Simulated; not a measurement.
# Random alloy of the monolayer 2H MoS2-WS2 line, x = 0.48 (75 atoms): geometry optimisation, part 3 of 3

Aim: bring random alloy of the monolayer 2H MoS2-WS2 line, x = 0.48 (75 atoms) to a nearby minimum of the energy and see what moves.

Kohn-Sham DFT, PBE, PAW (set soft_2), plane waves.

The cell: 13 Mo, 50 S and 12 W. The host structure and its lattice constant were typed by rule, without a check against the phase diagram. Only the Γ point is sampled in the main run, in a cell whose shortest periodic width is 14 Å. Spin–orbit coupling is left out.

So far. Step 6 (K-mesh 2×2×1): Forces differ from those of the single point at the relaxed geometry by 2.7 meV/Å r.m.s.; the energy by -0.36 meV/atom and the gap by -0.100 eV. Step 7 (Functional HSE06): Forces differ from those of the single point at the relaxed geometry by 243 meV/Å r.m.s.; the gap by +0.60 eV.

## Step 7: Functional HSE06 (continued)

Level of this step: Kohn-Sham DFT, HSE06, PAW (set soft_2), plane waves.

States in the cell by windows of 0.5 eV, zero at the Fermi level; the larger projections on atomic orbitals stand beside the total:

```csv
from (eV),to (eV),total,S p,Mo d,W d
-10,-8.5,0.0,0.0,0.0,0.0
-8.5,-8,2.4,1.3,0.3,0.4
-8,-7.5,17.4,10.8,1.7,2.2
-7.5,-7,41.9,24.9,7.1,6.8
-7,-6.5,8.4,6.3,0.7,0.8
-6.5,-6,24.1,15.4,3.3,3.5
-6,-5.5,36.3,20.5,5.7,4.7
-5.5,-5,18.7,11.8,2.7,3.0
-5,-4.5,43.3,29.8,6.7,5.1
-4.5,-4,9.6,5.4,2.1,1.8
-4,-3.5,50.0,31.6,9.1,7.4
-3.5,-3,9.9,8.3,0.7,0.5
-3,-2.5,38.2,32.6,2.4,1.8
-2.5,-2,23.7,6.2,9.1,6.9
-2,-1.5,21.5,5.5,8.2,6.8
-1.5,-1,4.5,1.3,1.4,1.5
-1,1,0.0,0.0,0.0,0.0
1,1.5,16.7,4.9,8.3,2.4
1.5,2,36.1,11.5,14.1,8.5
2,2.5,48.4,14.6,13.7,16.1
2.5,3,24.4,8.5,7.1,6.4
```

Between -26 and -10 eV lie 100 more states.

The stored curve holds about 450 of the 650 electrons; the rest, give or take the few that broadening carries across the Fermi level, lie in deeper levels below its range.

The levels nearest the highest filled one (over half full), pooled over k-points and spins:

```csv
level less the highest filled one (eV),occupation
-0.282,2
-0.275,2
-0.26,2
-0.252,2
-0.232,2
0,2
2.59,0
2.64,0
2.67,0
2.67,0
2.68,0
2.69,0
```

## Step 8: Functional PBEsol

PBEsol restores the gradient expansion of exchange for slowly varying densities and usually gives shorter bonds in solids than PBE.

This step: Kohn-Sham DFT, PBEsol, PAW (set soft_2), plane waves.

File input.yaml:

```yaml
crystal:
  lattice:
    - [15.9, 0.0, 0.0]
    - [-7.95, 13.7698, 0.0]
    - [0.0, 0.0, 18.5]
  atoms:
    [... the 75 atom lines of step 5 ...]
kpoints:
  mp_grid: { grid: [1, 1, 1] }
hamiltonian:
  xc: pbesol
scf:
  occupations: { method: fermi_dirac, width: 0.025 }
output:
  forces: true
  populations: true
  dos:
    method: { smearing: { sigma: 0.08 } }
    de: 0.05
    projected: { site_lists: { Mo: [Mo], S: [S], W: [W] } }
  eigenvalues: true
```

The run is started by

```sh
> dft run input.yaml --threads 5 --pin off --max-ram 81920MiB --backend cuda --events-out ev --progress --plain --runs-dir out
```

Numbers of over 12 decimals in the logs are rounded to 6 here.

What it wrote:

```text
[...]
GPU FFT provider: cuFFT
GPU libraries: cuBLAS 13.8.2, cuFFT 12.4.0, cuSOLVER 12.3.4
Crystal: 75 atoms, lattice volume = 4050.387 Å³
Basis set: ecut = 420 eV, 79165 PW (Γ), exchange–correlation on 216×216×250 points (8 copies of the dense FFT grid, shifted against one another)
Bands: 400, of which v1, the nominal top of the filled ones, is band 325 counted from 1 (324 counted from 0)
Symmetry: 1 space group operations
[...]
k-points: 1
[...]
GPU buffer pool allocated for 1458000 grid points (all kernels)
[...]
SCF iter   1: F=—  HF=-231060.212782 eV  |F-HF|=—  |Δ(HF+E_count)|=         —  Δρ=4.99e-3  dr2=2.36e0  ethr=1.77e-3  ⟨swp⟩=8.0  Hψ=1719  notcnv=0  defer=3
[...]
SCF iter  12: F=—  HF=-231060.077218 eV  |F-HF|=—  |Δ(HF+E_count)|=   2.43e-7  Δρ=2.38e-6  dr2=2.96e-7  ethr=4.36e-10  ⟨swp⟩=3.0  Hψ=571  notcnv=0  defer=55
SCF iter  13: F=-231060.077218 eV  HF=-231060.077218 eV  |F-HF|=4.27e-8  |Δ(HF+E_count)|=   1.35e-7  Δρ=1.33e-6  dr2=8.18e-8  ethr=1.54e-11  ⟨swp⟩=15.0  Hψ=1836  notcnv=0
SCF 1 converged in 13 iterations: F = -231060.077218 eV  dr2 = 8.18e-8
[...]
SCF converged after 13 iterations
Free energy (F): -231060.077218 eV
[...]
Internal energy: -231060.077218 eV  (E = F + TS)
E sigma→0 (E₀):  -231060.077218 eV
Fermi energy:    0.495511 eV
[...]
Σ components = -231060.077218   (vs F -231060.077218, Δ=0.00e0)
--- Forces (eV/Å), atoms counted from 1 ---
  atom   1  Mo    -0.00037862     0.00638501    -0.01146425
  atom   2  S     -0.00081274     0.00704735    -0.35367815
  atom   3  S     -0.00299718    -0.00199939     0.37253967
  atom   4  Mo     0.01488376     0.02944890    -0.00038425
[...]
atom  75  S     -0.00181140    -0.01867221     0.35802448
  max |Σ_I F_I| component: 4.97e-6 eV/Å
--- Band table (eV) ---
[...]
--- Löwdin populations: 75 sites ---
  site symbol       q [e]
     0     Mo     13.7152
     1      S      6.0587
     2      S      6.0596
[...]
74      S      6.0863
  spilling = 0.008540 (of n_electrons = 650.000000)
```

It took 3.5 s on 1 × NVIDIA H100 80GB HBM3 with 5 threads of AMD EPYC 7R13 (Zen 3), shared host; peak memory 1.7 GiB.

That memory is the host's; the program planned up to 7.2 GiB on the GPU.

Geometry and reference: those of the single point at the relaxed geometry.

Forces differ from those of the single point at the relaxed geometry by 176 meV/Å r.m.s.

## Step 9: The ladder side by side

Differences are against the single point at the relaxed geometry (Kohn-Sham DFT, PBE, PAW (set soft_2), plane waves), whose r.m.s. force component is 0.0093 eV/Å. Energies are set beside the reference only for runs with its functional, potentials and electron count. Times are for 1 × NVIDIA H100 80GB HBM3 with 5 threads of AMD EPYC 7R13 (Zen 3), shared host. The reference's time includes grids, which some other runs skip.

```csv
run,"Δ force, r.m.s. (meV/Å)",Δ energy (meV/atom),Δ gap (eV),cycles,time,host memory (GiB),planned on the GPU (GiB)
reference,-,-,-,13,3.8 s,1.9,7.2
k-mesh 2×2×1,2.70,-0.361,-0.0998,13,6.4 s,3.9,35
functional HSE06,243,-,0.605,31,19 s,3.1,10
functional PBEsol,176,-,-0.0016,13,3.5 s,1.7,7.2
```

## Step 10: Results

| Property | Result |
| --- | --- |
| energy change in the relaxation | -8.838 meV/atom |
| r.m.s. displacement | 0.033 Å |
| largest displacement | 0.062 Å |
| free energy per atom | -3122.8523 eV/atom |
| r.m.s. force component | 0.0093 eV/Å |
| gap (highest filled to lowest empty level) | 1.982 eV |
| potential in mid-vacuum, over the Fermi level | 4.877 eV |
| wall time of the 6 DFT runs | 41 s |

Relaxation lowers the energy by 8.84 meV/atom and moves atoms by 0.033 Å r.m.s.; the r.m.s. force component goes from 0.39 to 0.0093 eV/Å. By the final cutoffs no bond was broken or made. From the first step to the last the energy fell by 0.663 eV, and the largest move was 0.06 Å (S42). The S-W bonds go from 2.419 Å (spread 0.026) to 2.415 Å (spread 0.004). Counting bonds as in the table, all Mo atoms have 6, all S atoms have 3 and all W atoms have 6 bonded neighbours. Between filled and empty levels lie 1.98 eV at Γ alone; the mesh holds the band edges only if they fold onto it, so the gap at this level can be narrower or closed, and states at the surface or the caps may set it. The potential stands 5.86 eV above the highest filled level over the upper face and 5.86 eV under the lower one, a reading of the ionisation potential at this level on the run's k-points.

Among the changes of functional, dispersion, potentials or spin set against this reference, functional HSE06 moves the forces most, by 243 meV/Å r.m.s. The gap changes by +0.60 eV with HSE06.

[Logs are printed without paths, hosts, clocks, repeated set-up lines and the standing remarks that a program may print on its own settings, such as how far it seeks lower states.]

[Hosts, paths, dates, database ids (printed as entryN), source tags and the programs' standing remarks are cut or masked in the printed files.]
